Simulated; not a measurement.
# 1T-PtSeTe monolayer in a perpendicular field, part 2 of 3

Aim: how the 1T-PtSeTe monolayer screens a field along its normal, and what the field does to its bands. A positive field points along +c.

Plane-wave DFT, PBE-D3(BJ), built-in PAW (the session's first sound run).

So far. Step 2 (Relaxing the slab): The lattice constant a goes from 3.885 to 3.846 Å.

**3. Single point, field 0**

A sawtooth potential applies the field, turning back in the middle of the vacuum. With the dipole correction the typed value is the field outside the slab. The induced dipole is small, so the SCF threshold is tight.

The cell differs from the one that the last finished run ended in (c 28.465 → 20.733 Å).

Input file input.yaml:

```yaml
crystal:
  lattice:
    - [3.8462502114, 0.0, 0.0]
    - [-1.9231251057, 3.3309503924, 0.0]
    - [0.0, 0.0, 20.7330977088]
  atoms:
    - { symbol: Te, position: [0.6666666667, 0.3333333333, 0.4340885345] }
    - { symbol: Pt, position: [0.0, 0.0, 0.5030135617] }
    - { symbol: Se, position: [0.3333333333, 0.6666666667, 0.5659114655] }
kpoints:
  mp_grid: { grid: [12, 12, 1] }
  band_path:
    path: [[0, 0, 0], [0.5, 0, 0], [0.33333333, 0.33333333, 0], [0, 0, 0]]
    npoints: 16
hamiltonian:
  xc: pbe
  dispersion: d3bj
scf:
  occupations: { method: fermi_dirac, width: 0.02585 }
  convergence: { dr2_threshold: 1.0e-10 }
efield:
  axis: 3
  dipole_correction: true
  ramp_position: 0.97
  ramp_width: 0.06
  amplitude: 0
output:
  dos: { projected: true, e_range: [-6, 5] }
  bader: true
  write_potential: true
  write_density: true
  volumetric_format: npy
  elf: true
```

Launch:

```bash
dft run input.yaml --threads 2 --pin off --max-ram 3072MiB --backend cpu --events-out ev --progress --plain --runs-dir out
```

Numbers of over 12 decimals in the logs are rounded to 6 here.

The log of the run:

```text
[...]
Crystal: 3 atoms, lattice volume = 265.626 Å³
Basis set: ecut = 420 eV, 5181 PW (Γ)
Bands: 30, of which v1, the nominal top of the filled ones, is band 25 counted from 1 (24 counted from 0)
Symmetry: 6 space group operations
[...]
k-points: 19 of 144 (time reversal used)
[...]
SCF iter   1: F=—  HF=-24974.064695 eV  |F-HF|=—  |Δ(HF+E_count)|=         —  Δρ=1.99e-3  dr2=1.57e-2  ethr=1.77e-3  p=-0.057 e·Å  D=-3.88e-2 V/Å  ΔV_dip=0.81 eV  dr2_dipole=1.02e-3  V_vac-E_F(+/−)=5.10/4.29 eV  ⟨swp⟩=9.6  Hψ=2869  notcnv=0
efield: sawtooth ramp at fractional position 0.9700 (set: `efield.ramp_position`, or a place that a band, a saddle search or an elastic batch's reference lends), width 0.0600; the density the first Hamiltonian is built on has a dipole p = -0.057 e·Å; the dipole correction subtracts the counter field D = -3.88e-2 V/Å, which shifts the + side's vacuum level by +0.81 eV against the − side's; the planar-averaged density in the ramp window peaks in size at 6.9e-6 e/Å³
[...]
SCF iter   2: F=—  HF=-24974.065794 eV  |F-HF|=—  |Δ(HF+E_count)|=   1.10e-3  Δρ=1.38e-3  dr2=2.63e-2  ethr=3.15e-5  p=-0.047 e·Å  D=-3.21e-2 V/Å  ΔV_dip=0.67 eV  dr2_dipole=4.81e-3  V_vac-E_F(+/−)=5.06/4.40 eV  ⟨swp⟩=3.1  Hψ=1033  notcnv=0  defer=13
[...]
SCF iter  10: F=-24974.063375 eV  HF=-24974.063375 eV  |F-HF|=5.82e-11  |Δ(HF+E_count)|=   1.33e-9  Δρ=1.76e-7  dr2=7.42e-11  ethr=1.00e-12  p=-0.056 e·Å  D=-3.84e-2 V/Å  ΔV_dip=0.80 eV  dr2_dipole=9.03e-14  V_vac-E_F(+/−)=5.08/4.29 eV  ⟨swp⟩=7.3  Hψ=2483  notcnv=0
SCF 1 converged in 10 iterations: F = -24974.063375 eV  dr2 = 7.42e-11
[...]
NSCF: frozen V_eff on 49 k-points
efield: sawtooth ramp at fractional position 0.9700 (kept from the solve that this one continues, or follows in the run), width 0.0600; the density the first Hamiltonian is built on has a dipole p = -0.056 e·Å; the dipole correction subtracts the counter field D = -3.84e-2 V/Å, which shifts the + side's vacuum level by +0.80 eV against the − side's; the planar-averaged density in the ramp window peaks in size at 8.3e-6 e/Å³
WARN: The output density's exchange-correlation potential varies sharply where the density is thin. Do not read a vacuum level from v_tot or v_xc, or from such a field of the output density. On a cell that repeats whose density bears no net charge and no dipole along the vacuum's axis use v_es (v_loc + v_h of the components); under efield.dipole_correction with no amplitude use v_es + v_field, which holds any externa [...]
SCF converged after 10 iterations
Free energy (F): -24974.063375 eV
[...]
Internal energy: -24974.063375 eV  (E = F + TS)
E sigma→0 (E₀):  -24974.063375 eV
Fermi energy:    -0.145659 eV
Dipole field:    D = -0.038367 V/Å  (p = -0.056320 e·Å, saw-weighted, corrected)
Work function:   Φ+ = 5.0849 eV   Φ− = 4.2895 eV
Levels:          The Fermi level and band energies are counted from a zero that moves with the ramp; work functions are not
[...]
--- Band table (eV; the first three rows and the last of 19) ---
  k-point 0: bands = [... 21 lower, -2.3953, -1.2744, -0.6148, -0.6148, 2.0853, 2.0853, 3.1939, 4.2064, ... 1 higher]
  k-point 1: bands = [... 21 lower, -2.5305, -1.2088, -0.7683, -0.6451, 1.5440, 1.9608, 3.4188, 4.3964, ... 1 higher]
  k-point 2: bands = [... 21 lower, -2.8831, -1.2354, -0.8566, -0.7977, 0.6680, 1.7426, 3.8558, 4.6752, ... 1 higher]
  k-point 18: bands = [... 21 lower, -3.5775, -2.9691, -2.0712, -1.8983, 0.3545, 1.1115, 4.3366, 6.1334, ... 1 higher]
--- Bader charges: 3 sites ---
  site symbol  charge [e]  shift [e]
     0     Te      0.2806     0.0010
     1     Pt     -0.1752     0.0027
     2     Se     -0.1054     0.0017
  estimated error of the sums over rays = 5.0e-4 e
```

Wall time 50 s (2 threads of Arm Neoverse N1, shared host); peak memory 0.58 GiB; 99 s of CPU time.

Numbers from this step:

```
gap on the k-mesh                  : 0.9650 eV
dipole along the normal            : -0.05632 e·Å
gap along the path                 : 0.9575 eV
smallest direct gap along the path : 1.292 eV
step between the vacuum levels     : 0.7955 eV
ionisation energy, upper face      : 5.554 eV
electron affinity, upper face      : 4.597 eV
ionisation energy, lower face      : 4.759 eV
gap, the smaller of path and mesh  : 0.9575 eV
```

Running mean over a fixed 2.7 Å (it still follows the layers) of the planar mean; the ramp of the sawtooth is left out. The electron's electrostatic potential energy less the Fermi level by z:

| z (Å) | electron's electrostatic potential energy less the Fermi level (eV) |
| --- | --- |
| 3.0 | 4.29 |
| 3.5 | 4.29 |
| 4.0 | 4.29 |
| 4.5 | 4.29 |
| 5.0 | 4.28 |
| 5.5 | 4.27 |
| 6.0 | 4.20 |
| 6.5 | 3.95 |
| 7.0 | 3.04 |
| 7.5 | 1.93 |
| 8.0 | 0.979 |
| 8.5 | -0.951 |
| 9.0 | -3.61 |
| 9.5 | -5.96 |
| 10.0 | -6.87 |
| 10.5 | -7.41 |
| 11.0 | -7.09 |
| 11.5 | -5.08 |
| 12.0 | -2.12 |
| 12.5 | 0.525 |
| 13.0 | 2.33 |
| 13.5 | 3.74 |
| 14.0 | 4.71 |
| 14.5 | 5.00 |
| 15.0 | 5.06 |
| 15.5 | 5.08 |
| 16.0 | 5.08 |
| 16.5 | 5.08 |
| 17.0 | 5.08 |
| 17.5 | 5.08 |

The density of states has structure finer than the step of the table below, so its rows give means over 0.2 eV, whole bins alone (the curve runs from -6 to 2.46 eV). Peaks (eV: height): -5.64: 10.5, -5.39: 12.9, -4.29: 7.87, -4.13: 7.57, -4.07: 10.4, -3.08: 17.7, -2.83: 9.86.

The density of states by energy, zero at the Fermi level of the run, which the smearing sets inside the gap; means over each step:

| energy (eV) | density of states (states/eV a cell) |
| --- | --- |
| -5.8 | 1.24 |
| -5.6 | 3.17 |
| -5.4 | 7.63 |
| -5.2 | 5.39 |
| -5.0 | 3.89 |
| -4.8 | 2.15 |
| -4.6 | 1.03 |
| -4.4 | 4.42 |
| -4.2 | 4.68 |
| -4.0 | 4.31 |
| -3.8 | 4.01 |
| -3.6 | 1.59 |
| -3.4 | 1.24 |
| -3.2 | 2.26 |
| -3.0 | 5.84 |
| -2.8 | 3.72 |
| -2.6 | 1.45 |
| -2.4 | 1.22 |
| -2.2 | 2.93 |
| -2.0 | 3.44 |
| -1.8 | 2.35 |
| -1.6 | 3.22 |
| -1.4 | 2.56 |
| -1.2 | 2.56 |
| -1.0 | 2.59 |
| -0.8 | 2.24 |
| -0.6 | 2.34 |
| -0.4 | 0.219 |
| -0.2 | 0 |
| 0.0 | 0 |
| 0.2 | 0 |
| 0.4 | 0.105 |
| 0.6 | 2.64 |
| 0.8 | 3.59 |
| 1.0 | 1.55 |
| 1.2 | 1.76 |
| 1.4 | 4.80 |
| 1.6 | 3.10 |
| 1.8 | 2.03 |
| 2.0 | 0.496 |
| 2.2 | 0.229 |

Projected DOS per atom over height of the atomic layer and energy from the Fermi level. Layers: Te Pt Se from below.

Ten even steps from '0' (0.00 states/eV) to '9' (3.84 states/eV), each cell a mean:
```
000
101
323
111
222
000
000
000
203
212
222
222
111
131
190
020
071
262
120
252
393
120
```
Columns: height of the atomic layer (Å) from 9 to 11.7; rows upwards: energy from the Fermi level (eV) from -5.96 to 2.41.

Electronic bands along the path, in eV, zero at the Fermi level of the run, which the smearing sets inside the gap:

| point | band 22 | band 23 | band 24 | band 25 | band 26 | band 27 | band 28 | band 29 |
| --- | --- | --- | --- | --- | --- | --- | --- | --- |
| Γ | -2.25 | -1.13 | -0.47 | -0.47 | 2.23 | 2.23 | 3.34 | 4.35 |
| halfway | -3.01 | -1.47 | -1.01 | -0.89 | 0.54 | 1.78 | 4.21 | 4.53 |
| M | -3.12 | -2.82 | -2.37 | -2.05 | 1.50 | 1.87 | 3.26 | 4.98 |
| halfway | -3.25 | -2.99 | -2.02 | -1.72 | 0.88 | 1.47 | 4.02 | 6.10 |
| K | -3.43 | -2.82 | -1.93 | -1.75 | 0.50 | 1.26 | 4.48 | 6.28 |
| halfway | -3.07 | -1.62 | -1.57 | -0.71 | 0.83 | 1.06 | 4.75 | 5.03 |
| Γ | -2.25 | -1.13 | -0.47 | -0.47 | 2.23 | 2.23 | 3.34 | 4.35 |

Electrostatic potential energy in the ca plane at fractional y = 0.000, with atoms of Pt within 0.2 Å of it. With pseudopotentials it is smooth inside the atoms' cores, unlike the true potential.

Ten even steps from '0' (-39 eV) to '9' (5 eV), each cell a mean:
```
99999999999999999830000689999999999999999999
99999999999999999862004799999999999999999999
99999999999999998887678899999999999999999999
99999999999999887788898888999999999999999999
99999999999999876688998888999999999999999999
99999999999999877788998888999999999999999999
99999999999999988888888889999999999999999999
99999999999999999875336899999999999999999999
99999999999999999840001799999999999999999999
99999999999999999820000589999999999999999999
```
Columns run along c (16.0 Å, from fractional 0.15 to 0.92 of the cell; values clipped at the 3rd and 97th percentile), rows up along a (3.8 Å). Atoms in or near the plane, at fractional coordinates: Pt at (0.50, 0.00).

Valence density in the ca plane at fractional y = 0.000, with atoms of Pt within 0.2 Å of it. It is the smooth field of the valence electrons, not physical close to the nuclei.

Ten steps, logarithmic in the rise over the least value, from '0' (0 e/Å³) to '9' (11 e/Å³), each cell a mean:
```
00000000000000001368997421000000000000000000
00000000000000011246775321000000000000000000
00000000000000112233443221100000000000000000
00000000000001122222222222100000000000000000
00000000000001223322122222110000000000000000
00000000000001123322222222100000000000000000
00000000000000122223332221100000000000000000
00000000000000012234554221000000000000000000
00000000000000011357886421000000000000000000
00000000000000001369998521000000000000000000
```
Columns run along c (16.0 Å, from fractional 0.15 to 0.92 of the cell), rows up along a (3.8 Å). Atoms in or near the plane, at fractional coordinates: Pt at (0.50, 0.00).

ELF in the ca plane at fractional y = 0.000, with atoms of Pt within 0.2 Å of it. It is the smooth field of the valence electrons, not physical close to the nuclei.

Ten even steps from '0' (0.00) to '9' (0.70), each cell a mean:
```
00000000000000000001346999753100000000000000
00000000000000000123444687433210000000000000
00000000000000012456665444455542100000000000
00000000000000136898776433578876310000000000
00000000000001258998766323689997521000000000
00000000000000247998766423688987420000000000
00000000000000124677776433567764210000000000
00000000000000001234554565444321000000000000
00000000000000000012345898643100000000000000
00000000000000000001347999853100000000000000
```
Columns run along c (16.0 Å, from fractional 0.08 to 0.85 of the cell), rows up along a (3.8 Å). Atoms in or near the plane, at fractional coordinates: Pt at (0.50, 0.00).

The gap is 0.96 eV, with the valence edge 5.55 eV and the conduction edge 4.60 eV under the upper vacuum level. Spin-orbit coupling, left out in this run, matters for the bands of elements this heavy.

**4. Single point, field 0.1 V/Å**

Edit input.yaml of step 3 so:

```diff
@@ -25,6 +25,4 @@
   ramp_width: 0.06
-  amplitude: 0
+  amplitude: 0.1
 output:
-  dos: { projected: true, e_range: [-6, 5] }
-  bader: true
   write_potential: true
@@ -32,2 +30 @@
   volumetric_format: npy
-  elf: true
```

The log of the run:

```text
[...]
Crystal: 3 atoms, lattice volume = 265.626 Å³
Basis set: ecut = 420 eV, 5181 PW (Γ)
Bands: 30, of which v1, the nominal top of the filled ones, is band 25 counted from 1 (24 counted from 0)
Symmetry: 6 space group operations
[...]
k-points: 19 of 144 (time reversal used)
[...]
k-point 0: bands = [... 21 lower, -2.4124, -1.2790, -0.6245, -0.6245, 2.0734, 2.0734, 3.0649, 3.9795, ... 1 higher]
  k-point 1: bands = [... 21 lower, -2.5454, -1.2191, -0.7750, -0.6549, 1.5323, 1.9489, 3.2576, 4.1973, ... 1 higher]
  k-point 2: bands = [... 21 lower, -2.8952, -1.2534, -0.8592, -0.8076, 0.6564, 1.7309, 3.6484, 4.6015, ... 1 higher]
  k-point 18: bands = [... 21 lower, -3.5890, -2.9778, -2.0857, -1.9059, 0.3415, 1.1018, 4.3130, 6.0817, ... 1 higher]
[key lines of the parts left out:]
SCF converged after 12 iterations
Free energy (F): -24974.059605 eV
Fermi energy:    -0.156508 eV
Dipole field:    D = -0.012999 V/Å  (p = -0.019082 e·Å, saw-weighted, corrected)
```

It took 32 s on 2 threads; peak memory 0.54 GiB; 62 s of CPU time.

The dipole is -0.0191 e·Å, 0.0372 e·Å from its value without field, and the gap 0.955 eV.

**5. Single point, field -0.1 V/Å**

Edit input.yaml of step 4 so:

```diff
@@ -25,3 +25,3 @@
   ramp_width: 0.06
-  amplitude: 0.1
+  amplitude: -0.1
 output:
```

The log of the run:

```text
[...]
Crystal: 3 atoms, lattice volume = 265.626 Å³
Basis set: ecut = 420 eV, 5181 PW (Γ)
Bands: 30, of which v1, the nominal top of the filled ones, is band 25 counted from 1 (24 counted from 0)
Symmetry: 6 space group operations
[...]
k-points: 19 of 144 (time reversal used)
[...]
k-point 0: bands = [... 21 lower, -2.3797, -1.2712, -0.6064, -0.6064, 2.0958, 2.0958, 3.2837, 4.1780, ... 1 higher]
  k-point 1: bands = [... 21 lower, -2.5171, -1.2001, -0.7629, -0.6367, 1.5543, 1.9713, 3.5355, 4.2995, ... 1 higher]
  k-point 2: bands = [... 21 lower, -2.8725, -1.2190, -0.8554, -0.7892, 0.6782, 1.7530, 4.0189, 4.5539, ... 1 higher]
  k-point 18: bands = [... 21 lower, -3.5674, -2.9617, -2.0580, -1.8922, 0.3661, 1.1198, 4.3579, 6.1787, ... 1 higher]
[key lines of the parts left out:]
SCF converged after 13 iterations
Free energy (F): -24974.070867 eV
Fermi energy:    -0.136226 eV
Dipole field:    D = -0.063707 V/Å  (p = -0.093518 e·Å, saw-weighted, corrected)
```

Elapsed: 32 s, on 2 threads; peak memory 0.54 GiB; 63 s of CPU time.

The dipole is -0.0935 e·Å, -0.0372 e·Å from its value without field, and the gap 0.960 eV.

**6. Single point, field 0.2 V/Å**

Edit input.yaml of step 5 so:

```diff
@@ -25,3 +25,3 @@
   ramp_width: 0.06
-  amplitude: -0.1
+  amplitude: 0.2
 output:
```

The log of the run:

```text
[...]
Crystal: 3 atoms, lattice volume = 265.626 Å³
Basis set: ecut = 420 eV, 5181 PW (Γ)
Bands: 30, of which v1, the nominal top of the filled ones, is band 25 counted from 1 (24 counted from 0)
Symmetry: 6 space group operations
[...]
k-points: 19 of 144 (time reversal used)
[...]
k-point 0: bands = [... 21 lower, -2.4311, -1.2852, -0.6357, -0.6357, 2.0601, 2.0601, 2.8847, 3.7146, ... 1 higher]
  k-point 1: bands = [... 21 lower, -2.5618, -1.2311, -0.7829, -0.6661, 1.5191, 1.9357, 3.0441, 3.9243, ... 1 higher]
  k-point 2: bands = [... 21 lower, -2.9088, -1.2730, -0.8633, -0.8190, 0.6433, 1.7178, 3.3945, 4.3505, ... 1 higher]
  k-point 18: bands = [... 21 lower, -3.6019, -2.9878, -2.1016, -1.9148, 0.3272, 1.0906, 4.2872, 6.0232, ... 1 higher]
[key lines of the parts left out:]
SCF converged after 13 iterations
Free energy (F): -24974.059560 eV
Fermi energy:    -0.168796 eV
Dipole field:    D = 0.012406 V/Å  (p = 0.018212 e·Å, saw-weighted, corrected)
```

Wall time 33 s (2 threads); peak memory 0.53 GiB.

The dipole is 0.0182 e·Å, 0.0745 e·Å from its value without field, and the gap 0.953 eV.

**7. Atoms held, field -0.2 V/Å**

Edit input.yaml of step 6 so:

```diff
@@ -25,3 +25,3 @@
   ramp_width: 0.06
-  amplitude: 0.2
+  amplitude: -0.2
 output:
```

The log of the run:

```text
[...]
Crystal: 3 atoms, lattice volume = 265.626 Å³
Basis set: ecut = 420 eV, 5181 PW (Γ)
Bands: 30, of which v1, the nominal top of the filled ones, is band 25 counted from 1 (24 counted from 0)
Symmetry: 6 space group operations
[...]
k-points: 19 of 144 (time reversal used)
[...]
k-point 0: bands = [... 21 lower, -2.3656, -1.2695, -0.5994, -0.5994, 2.1050, 2.1050, 3.3362, 3.9552, ... 1 higher]
  k-point 1: bands = [... 21 lower, -2.5052, -1.1931, -0.7587, -0.6297, 1.5633, 1.9804, 3.6007, 4.0756, ... 1 higher]
  k-point 2: bands = [... 21 lower, -2.8632, -1.2041, -0.8556, -0.7821, 0.6869, 1.7621, 4.0995, 4.3622, ... 1 higher]
  k-point 18: bands = [... 21 lower, -3.5587, -2.9557, -2.0463, -1.8875, 0.3763, 1.1267, 4.3772, 6.2180, ... 1 higher]
[key lines of the parts left out:]
SCF converged after 13 iterations
Free energy (F): -24974.082078 eV
Fermi energy:    -0.128203 eV
Dipole field:    D = -0.089035 V/Å  (p = -0.130697 e·Å, saw-weighted, corrected)
```

Run time: 33 s. Hardware: 2 threads; peak memory 0.54 GiB; 65 s of CPU time.

The dipole is -0.131 e·Å, -0.0744 e·Å from its value without field, and the gap 0.962 eV.

**8. Atoms held, field 0.35 V/Å**

Edit input.yaml of step 7 so:

```diff
@@ -25,4 +25,6 @@
   ramp_width: 0.06
-  amplitude: -0.2
+  amplitude: 0.35
 output:
+  dos: { projected: true, e_range: [-6, 5] }
+  bader: true
   write_potential: true
@@ -30 +32,2 @@
   volumetric_format: npy
+  elf: true
```

The log of the run:

```text
[...]
Crystal: 3 atoms, lattice volume = 265.626 Å³
Basis set: ecut = 420 eV, 5181 PW (Γ)
Bands: 30, of which v1, the nominal top of the filled ones, is band 25 counted from 1 (24 counted from 0)
Symmetry: 6 space group operations
[...]
k-points: 19 of 144 (time reversal used)
[...]
k-point 2: bands = [... 21 lower, -2.9319, -1.3055, -0.8723, -0.8389, 0.6207, 1.6954, 2.9277, 3.9310, ... 1 higher]
  k-point 18: bands = [... 21 lower, -3.6241, -3.0057, -2.1283, -1.9311, 0.3029, 1.0710, 4.2441, 5.9191, ... 1 higher]
--- Bader charges: 3 sites ---
  site symbol  charge [e]  shift [e]
     0     Te      0.2515     0.0010
     1     Pt     -0.1731     0.0027
     2     Se     -0.0784     0.0017
  estimated error of the sums over rays = 4.9e-4 e
[key lines of the parts left out:]
SCF converged after 13 iterations
Free energy (F): -24974.066499 eV
Fermi energy:    -0.190050 eV
Dipole field:    D = 0.050644 V/Å  (p = 0.074342 e·Å, saw-weighted, corrected)
```

It took 56 s on 2 threads; peak memory 0.57 GiB; 1.8 min of CPU time.

The dipole is 0.0743 e·Å, 0.131 e·Å from its value without field, and the gap 0.950 eV.

(Continued in part 3 of 3.)

[Logs are printed without paths, hosts, clocks, repeated set-up lines and the standing remarks that a program may print on its own settings, such as how far it seeks lower states.]

[Hosts, paths, dates, database ids (printed as entryN), source tags and the programs' standing remarks are cut or masked in the printed files.]

[Maps of the electrostatic potential energy from the program leave out the sawtooth potential of an applied field or a dipole correction, so their vacuum need not be flat; planar profiles and work functions include it.]

[The density of states shown here was stored with 400 of the rows of the run's finer table, so its peaks can read low, often by over a quarter, or be missed, and its means over a window can be off by a tenth or more.]
